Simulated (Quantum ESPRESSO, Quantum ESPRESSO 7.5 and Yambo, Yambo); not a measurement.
## PbO2 (1T monolayer): G0W0 on several meshes in Yambo

How does the mesh move the gap of PbO2 (1T monolayer)?

Program: Quantum ESPRESSO 7.5 and Yambo 5.3.0. Level of theory: PBE and many-body steps on it, plane waves. Results are calculated unless marked as measured.

## Step 1: The structure

The cell holds 3 atoms: 1 Pb and 2 O. Cell: a = 3.418 Å, b = 3.418 Å, c = 14.000 Å, α = 90.0°, β = 90.0°, γ = 120.0°. Vacuum lies along c.

The structure was relaxed with PBE. The runs that relaxed it are not among those shown. Spin-orbit coupling is left out unless a step names it.

## Step 2: Empty states on the mesh, 9×9×1 mesh, 126 bands

This step: Quantum ESPRESSO 7.5; DFT, PBE, plane waves, norm-conserving pseudopotentials.

The sums over transitions need many empty states on a uniform mesh; this step solves for them.

Input file pw.in:

```
&control
  calculation = 'nscf'
  prefix = 'x'
  outdir = 'o'
  pseudo_dir = 'pseudo'
/
&system
  ibrav = 0
  nat = 3
  ntyp = 2
  ecutwfc = 72.0
  nbnd = 126
  force_symmorphic = .true.
/
&electrons
  conv_thr = 1e-9
  electron_maxstep = 80
  diago_full_acc = .true.
  diago_thr_init = 5e-6
/
ATOMIC_SPECIES
  Pb 207.2 Pb.upf
  O 15.999 O.upf
CELL_PARAMETERS angstrom
  3.4177735465 -0.0000000001 0.0000000000
  -1.7088867731 2.9598787157 0.0000000000
  0.0000000000 0.0000000000 14.0000000000
ATOMIC_POSITIONS crystal
  Pb 0.0000000000 0.0000000000 0.5000000000
  O 0.3333333333 0.6666666667 0.5761569020
  O 0.6666666667 0.3333333333 0.4238430980
K_POINTS automatic
  9 9 1 0 0 0
```

Run with:

```sh
$ OMP_NUM_THREADS=1 mpirun -n 4 pw.x -nk 4 -in pw.in > pw.out
```

What it wrote:

```text
Program PWSCF v.7.5 starts

     This program is part of the open-source Quantum ESPRESSO suite
     for quantum simulation of materials; please cite
         "P. Giannozzi et al., J. Phys.:Condens. Matter 21 395502 (2009);
         "P. Giannozzi et al., J. Phys.:Condens. Matter 29 465901 (2017);
         "P. Giannozzi et al., J. Chem. Phys. 152 154105 (2020);
     in publications or presentations arising from this work. More details at

     Atomic positions and unit cell read from directory:
     o/x.save/

     Message from routine setup:
[...]
31.7163  32.3206  32.7127  32.9668  33.1525  33.2996  33.9281  34.4606
     [... 4 further rows ...]
    47.5740  47.6389  47.6801  47.8889  47.9853  48.5904  48.8657  48.9892
    48.9893  49.4139  49.6797  49.7785  50.2093  50.8226

          k = 0.0000 0.3849 0.0000 (  9869 PWs)   bands (ev):

     [... further k-points ...]

     highest occupied, lowest unoccupied level (ev):    -3.2667   -2.0222

     XML data file, pseudopotentials, collected wavefunctions

=------------------------------------------------------------------------------=
   JOB DONE.
=------------------------------------------------------------------------------=
```

It took 29 s on 4 MPI ranks of Arm Neoverse V2, shared host; peak memory 0.68 GiB.

This step gave:

```yaml
gap: 1.245 eV
k_of_the_valence_top: 0.2222, 0.3333, 0
k_of_the_conduction_bottom: 0, 0, 0
least_direct_gap: 1.604 eV
k_points_computed: 12
lowest_point_of_the_top_converged_band_above_the_valence_top: 51.6768 eV
```

On this mesh the gap is 1.245 eV.

The density comes from a self-consistent run that is not shown.

## Step 3: Conversion and set-up

This step: Yambo 5.3.0; conversion and set-up on PBE, plane waves, norm-conserving pseudopotentials.

The states are converted to the many-body program's format and the q mesh is built.

Run with:

```sh
$ (cd o/x.save; p2y > p2y.log; mv SAVE ../..); yambo > setup.log
```

What it wrote:

```text
 Yambo, version 5.3.0

 [02] CORE Variables Setup
 =========================

  [02.01] Unit cells
  ==================

  Cell kind             :  HCP
  Atoms in the cell     :  Pb  O
  number of Pb atoms    :  1
  number of O  atoms    :  2

  List of atomic masses
  Mass of Pb    :  207.2000
  Mass of O     :  15.99900

  List of atomic coordinates    : [cc]
  Pb1       :   0.00000   0.00000  13.22808  order 1
  O1       : -0.13396E-09   3.7289       15.243      order 2
  O2       :   3.22933   1.86445  11.21326  order 3

[...]
K/Q-points units:
 rlu = crystal or reduced units; cc = cartesian coordinates; iku = interal k-units

 Q [ 1]         [rlu]:  0.000000  0.000000  0.000000
 Q [ 2]         [rlu]:  0.80102E-17  0.11111       0.0000
 Q [ 3]         [rlu]:  0.16020E-16  0.22222       0.0000
[...]
Q [ 8]         [rlu]:  0.111111  0.333333  0.000000
 Q [ 9]         [rlu]:  0.111111  0.444444  0.000000
 Q [10]         [rlu]:  0.222222  0.222222  0.000000
 Q [11]         [rlu]:  0.222222  0.333333  0.000000
 Q [12]         [rlu]:  0.333333  0.333333  0.000000

  [03.01] X indexes
  =================

   [03.01.01] Sigma indexes
   ========================

 [06] Game Over & Game summary
```

## Step 4: 9×9×1

Now the one-shot GW correction: screening in the RPA, then the self-energy of the levels asked for.

This step: G0W0 on PBE, plane waves, norm-conserving pseudopotentials.

Input file gw2.in:

```
HF_and_locXC
gw0
dyson
ppa
em1d
rim_cut
rim_w
RandQpts= 3000000
RandGvec= 100 RL
CUTGeo= "slab z"
RandGvecW= 9 RL
EXXRLvcs= 72 Ry
VXCRLvcs= 288 Ry
Chimod= "HARTREE"
% BndsRnXp
 1 | 65 |
%
NGsBlkXp= 6.5 Ry
% LongDrXp
 1 | 1 | 0 |
%
% GbndRnge
 1 | 65 |
%
DysSolver= "n"
ExtendOut
PPAPntXp= 27.21138 eV
% QPkrange
 11 | 11 | 12 | 15 |
 1 | 1 | 12 | 15 |
%
```

Run with:

```sh
$ OMP_NUM_THREADS=1 mpirun -n 4 yambo -F gw2.in -J gw2 -C gw2 > gw2.log
```

What it wrote:

```text
 Yambo, version 5.3.0

 [02] CORE Variables Setup
 =========================

  [... cell, symmetries and grids as in the set-up ...]

  [02.05] Energies & Occupations
  ==============================

  [X] === General ===
  [X] Electronic Temperature                        :  0.000000  0.000000 [eV K]
  [X] Bosonic    Temperature                        :  0.000000  0.000000 [eV K]
  [X] Finite Temperature mode                       : no
  [X] El. density                                   :  0.18358E+24 [cm-3]
  [X] Fermi Level                                   : -3.266667 [eV]

  [X] === Gaps and Widths ===
  [X] Conduction Band Min                           :  1.244515 [eV]
  [X] Valence Band Max                              :  0.000000 [eV]
  [X] Filled Bands                                  :  13
  [X] Empty Bands                                   :   14  126
  [X] Direct Gap                                    :  1.604166 [eV]
  [X] Direct Gap localized at k                     :  1
  [X] Indirect Gap                                  :  1.244515 [eV]
  [X] Indirect Gap between kpts                     :  11   1
  [X] Last valence band width                       :  0.359651 [eV]
  [X] 1st conduction band width                     :  2.437372 [eV]

 [03] Transferred momenta grid and indexing
 ==========================================

 IBZ Q-points                                      :  12
 BZ  Q-points                                      :   81

 K/Q-points units:
 rlu = crystal or reduced units; cc = cartesian coordinates; iku = interal k-units

 Q [ 1]         [rlu]:  0.000000  0.000000  0.000000
 Q [ 2]         [rlu]:  0.80102E-17  0.11111       0.0000
 Q [ 3]         [rlu]:  0.16020E-16  0.22222       0.0000
 Q [ 4]         [rlu]:  0.24031E-16  0.33333       0.0000
 Q [ 5]         [rlu]:  0.32041E-16  0.44444       0.0000
 Q [ 6]         [rlu]:  0.111111  0.111111  0.000000
 Q [ 7]         [rlu]:  0.111111  0.222222  0.000000
 Q [ 8]         [rlu]:  0.111111  0.333333  0.000000
 Q [ 9]         [rlu]:  0.111111  0.444444  0.000000
 Q [10]         [rlu]:  0.222222  0.222222  0.000000
 Q [11]         [rlu]:  0.222222  0.333333  0.000000
 Q [12]         [rlu]:  0.333333  0.333333  0.000000

 [04] Coloumb potential Random Integration (RIM)
 ===============================================

 Performing RIM of v_slab

  [04.01] RIM initialization
  ==========================

  * Diagonal components only detected *

  8 x (sBL volume)        :  0.025633 [a.u.]
  sBZ random points       :  3000000
  Points outside the sBZ  :  24000829
  RL volume               :  0.259536 [a.u.]
  Integrated volume       :  0.259527 [a.u.]

  [04.02] RIM integrals
  =====================

  Gamma point sphere radius             :  0.029307 [a.u.]
  Points outside the sphere             :  2398884
  [Int_sBZ(q=0) 1/q^2]*(Vol_sBZ)^(-1/3) =:  7.176830
                                 should be <:  7.795600

  Summary of Coulomb integrals for non-metallic bands |Q|[au] RIM/Bare

  Q [1] 0.100000E-4 0.920626 * Q [2] 0.124814 0.875729
  Q [6] 0.216185 0.976731 * Q [3] 0.249629 0.990875
  Q [7] 0.330228 1.005297 * Q [4] 0.374443 1.007433
  Q [10] 0.432370 1.007958 * Q [8] 0.450025 1.007828
  Q [5] 0.499257 1.007206 * Q [11] 0.544053 1.006530
  Q [9] 0.571971 1.006074 * Q [12] 0.648554 1.004970
  Non-periodic chartesian directions : none
  Optical renormalization            :  26.45617 [au]
  Polarizability dimension           : length

 [05] Coloumb potential CutOffslab
 =================================

 Cut directionsZ
 Slab Cutoff:Z
 Symmetry test passed : yes

 [06] Dipoles
 ============

  [06.01] Setup: observables and procedures
  =========================================

 [07] Dynamic Dielectric Matrix (PPA)
 ====================================

 [WR./gw2//ndb.pp]---------------------------------------------------------------
  Brillouin Zone Q/K grids (IBZ/BZ)                :   12   81   12   81
  RL vectors                                       :  12197 [WF]
[...]
BZ energy Double Grid                            : no
  BZ energy DbGd points                            : 0
  BZ Q point size factor                           : -1.000000
  X Optical Averaged directions                    : none

 [08] Local Exchange-Correlation + Non-Local Fock
 ================================================

 [VXC] Plane waves :   78893
 [EXS] Plane waves :   9893

 QP @ state[ 1 ] K range:  1  1
 QP @ state[ 1 ] b range:  12  15
 QP @ state[ 2 ] K range:  11  11
 QP @ state[ 2 ] b range:  12  15

 [xc] Functional : Perdew, Burke & Ernzerhof(X)+Perdew, Burke & Ernzerhof(C)
 [xc] LIBXC used to calculate xc functional
  PP Number of Atomic Species                      :  2
  NLCC RL compoments                               :   78893
  PP Number of Atomic Species                      :  2
  NLCC RL compoments                               :   78893

 [xc] E_xc :  -14.35109 [Ha]
      E_xc :  -28.70218 [Ry]

  Local XC kind (lXC) : Perdew, Burke & Ernzerhof(X)+Perdew, Burke & Ernzerhof(C)
  Non-Local XC kind (nlXC) : Hartree-Fock

  Corrections @ K [1] :  [eV]
 <12|nlXC|12> = -23.82030 -0.33928E-17 <12|lXC|12> = -19.84074 -0.37763E-15
 <13|nlXC|13> = -23.82030 -0.15847E-16 <13|lXC|13> = -19.84074 -0.38946E-29
 <14|nlXC|14> = -15.38952 -0.31236E-17 <14|lXC|14> = -16.80665  0.47204E-16
 <15|nlXC|15> = -8.004174  0.15843E-18 <15|lXC|15> = -11.22043 -0.87636E-28

  Corrections @ K [11] :  [eV]
 <12|nlXC|12> = -24.12073 -0.69124E-17 <12|lXC|12> = -19.26025 -0.37763E-15
 <13|nlXC|13> = -24.60992 -0.93463E-17 <13|lXC|13> = -19.49169 -0.18882E-15
 <14|nlXC|14> = -15.27601  0.14526E-17 <14|lXC|14> = -19.12774 -0.19472E-15
 <15|nlXC|15> = -8.383568  0.39119E-18 <15|lXC|15> = -12.93744 -0.24782E-15

 [09] Dyson equation: Newton solver
 ==================================

  [09.01] RIM-W interpolation
  ===========================

  [WARNING] RIM-W works only for 2D semiconductors with slab cutoff
  Found compatible q grid: 2D
  q_min[ 1 ]:  0.11111      0.40682E-11   0.0000     [rlu]
   0.111111  0.055556  0.000000 [iku]
  q_min[ 2 ]:  0.54961E-11  0.11111       0.0000     [rlu]
   0.92500E-11  0.11111       0.0000     [iku]
  G-vectors :   9
  G-vectors loaded:   61
  Number of interpolated frequencies:  2

  Evaluating coefficients q = 0
  Evaluating coefficients q = 0

  [09.02] RIM-W integrals
  =======================

  8 x (sBL volume)        :  0.025633 [a.u.]
  sBZ random points       :  3000000
  Points outside the sBZ  :  24000829
  RL volume               :  0.259536 [a.u.]
  Integrated volume       :  0.259527 [a.u.]

  [09.03] RIM integrals
  =====================

  Comparison between head Wc = W - v averages: < Wc > [au] RIM-W/RIM

   < -Wc [Q = 1] > 0.161193E-1 0.130602E-4 * < -Wc [Q = 2] > 0.004273 0.004173
   < -Wc [Q = 3] > 0.975478E-3 0.963033E-3 * < -Wc [Q = 4] > 0.355746E-3 0.352440E-3
   < -Wc [Q = 5] > 0.164491E-3 0.163432E-3 * < -Wc [Q = 6] > 0.001365 0.001345
   < -Wc [Q = 7] > 0.492933E-3 0.488195E-3 * < -Wc [Q = 8] > 0.219543E-3 0.218116E-3
   < -Wc [Q = 9] > 0.112935E-3 0.112437E-3 * < -Wc [Q = 10] > 0.245726E-3 0.244210E-3
   < -Wc [Q = 11] > 0.131346E-3 0.130814E-3 * < -Wc [Q = 12] > 0.795997E-4 0.793873E-4

  Comparison between head Wc = W - v averages: < Wc > [au] RIM-W/RIM

   < -Wc [G = 1,G`=0] > 0.161193E-1 0.130602E-4 * < -Wc [G = 2,G`=0] >-0.968678E-3  0.00000
   < -Wc [G = 3,G`=0] >-0.968707E-3  0.00000 * < -Wc [G = 4,G`=0] > 0.295082E-4  0.00000
   < -Wc [G = 5,G`=0] > 0.295113E-4  0.00000 * < -Wc [G = 6,G`=0] > 0.243729E-4  0.00000
   < -Wc [G = 7,G`=0] > 0.243671E-4  0.00000 * < -Wc [G = 8,G`=0] >-0.863591E-5  0.00000
   < -Wc [G = 9,G`=0] >-0.863552E-5  0.00000

 [10] G0W0 (W PPA)
 =================

 [  GW  ] Bands range     :    1   65
 [GW/PPA] G damping       :  0.100000 [eV]

 QP @ state[ 1 ] K range:  1  1
 QP @ state[ 1 ] b range:  12  15
 QP @ state[ 2 ] K range:  11  11
 QP @ state[ 2 ] b range:  12  15

  Sc/G bands                                       :    1   65
  Sc/G damping                                     :  0.100000 ev
  Sc bands terminator                              : no
  Sx RL components                                 :   9893

  QP @ state[ 1 ] K range                          :  1  1
  QP @ state[ 1 ] b range                          :  12  15
  QP @ state[ 2 ] K range                          :  11  11
  QP @ state[ 2 ] b range                          :  12  15
  GF energies kind                                 : Perdew, Burke & Ernzerhof(X)+Perdew, Burke & Ernzerhof(C)
  GF WF`s kind                                     : Perdew, Burke & Ernzerhof(X)+Perdew, Burke & Ernzerhof(C)
  Xs energies kind                                 : Perdew, Burke & Ernzerhof(X)+Perdew, Burke & Ernzerhof(C)
  Xs WF`s kind                                     : Perdew, Burke & Ernzerhof(X)+Perdew, Burke & Ernzerhof(C)

 [14] Game Over & Game summary
```

This step gave:

| Item | Value |
| --- | --- |
| G0W0 gap on the points computed | 2.620 eV |
| starting gap on the mesh | 1.245 eV |
| k of the valence top | 0.2222, 0.3333, 0 |
| k of the conduction bottom | 0, 0, 0 |
| least direct G0W0 gap on the computed points | 2.742 eV |
| Z at the valence top | 0.7268 |
| Z at the conduction bottom | 0.7747 |

The gap on the mesh goes from 1.24 eV to 2.62 eV, a correction of +1.38 eV.

## Step 5: Empty states on the mesh, 6×6×1 mesh, 65 bands

This step: Quantum ESPRESSO 7.5; DFT, PBE, plane waves, norm-conserving pseudopotentials.

Changes to pw.in since step 2:

```diff
@@ -11,3 +11,3 @@
   ecutwfc = 72.0
-  nbnd = 126
+  nbnd = 65
   force_symmorphic = .true.
@@ -32,2 +32,2 @@
 K_POINTS automatic
-  9 9 1 0 0 0
+  6 6 1 0 0 0
```

Run with:

```sh
$ OMP_NUM_THREADS=1 mpirun -n 4 pw.x -nk 4 -in pw.in > pw.out
```

What it wrote:

```text
[banner, memory and clock lines left out]
Program PWSCF v.7.5 starts

     Atomic positions and unit cell read from directory:
     o/x.save/

     Message from routine setup:
     using ibrav=0 with symmetry is DISCOURAGED, use correct ibrav instead

     G-vector sticks info

     bravais-lattice index     =            0
     lattice parameter (alat)  =       6.4587  a.u.
     unit-cell volume          =     955.7446 (a.u.)^3
     number of atoms/cell      =            3
     number of atomic types    =            2
     number of electrons       =        26.00
[...]
4.8814   5.9112   7.2299   7.2299   8.0908   9.7585  12.6217  13.6608
[...]
27.7748

          k = 0.0000 0.1925 0.0000 (  9873 PWs)   bands (ev):

[...]
28.1974

          k = 0.0000 0.3849 0.0000 (  9869 PWs)   bands (ev):

[...]
23.8101  23.9496  25.0826  25.9111  26.1856  26.2187  26.6754  27.4064
    27.4787  27.6901  28.5110  29.2086  29.2773  29.3838  29.6120  29.8248
    30.0623

          k =-0.0000-0.5774 0.0000 (  9872 PWs)   bands (ev):

     [... further k-points ...]

     highest occupied, lowest unoccupied level (ev):    -3.2688   -2.0222

     XML data file, pseudopotentials, collected wavefunctions
```

Elapsed: 9 s, on 4 MPI ranks; peak memory 0.5 GiB; 36 s of CPU time.

Numbers from this step:

```yaml
gap: 1.247 eV
k_of_the_valence_top: 0.1667, 0.3333, 0
k_of_the_conduction_bottom: 0, 0, 0
least_direct_gap: 1.604 eV
k_points_computed: 7
lowest_point_of_the_top_converged_band_above_the_valence_top: 31.04 eV
```

On this mesh the gap is 1.247 eV.

(Continued in part 2 of 2.)

[Paths, hosts, dates, memory and timing lines, banners, echoed tables and standing remarks are left out of the program output.]

[Logs are printed without paths, hosts, clocks, repeated set-up lines and the standing remarks that a program may print on its own settings, such as how far it seeks lower states.]

[Runs of the session that timed out or met a known fault of the program may be left out.]

[Hosts, paths, dates, database ids (printed as entryN), source tags and the programs' standing remarks are cut or masked in the printed files.]
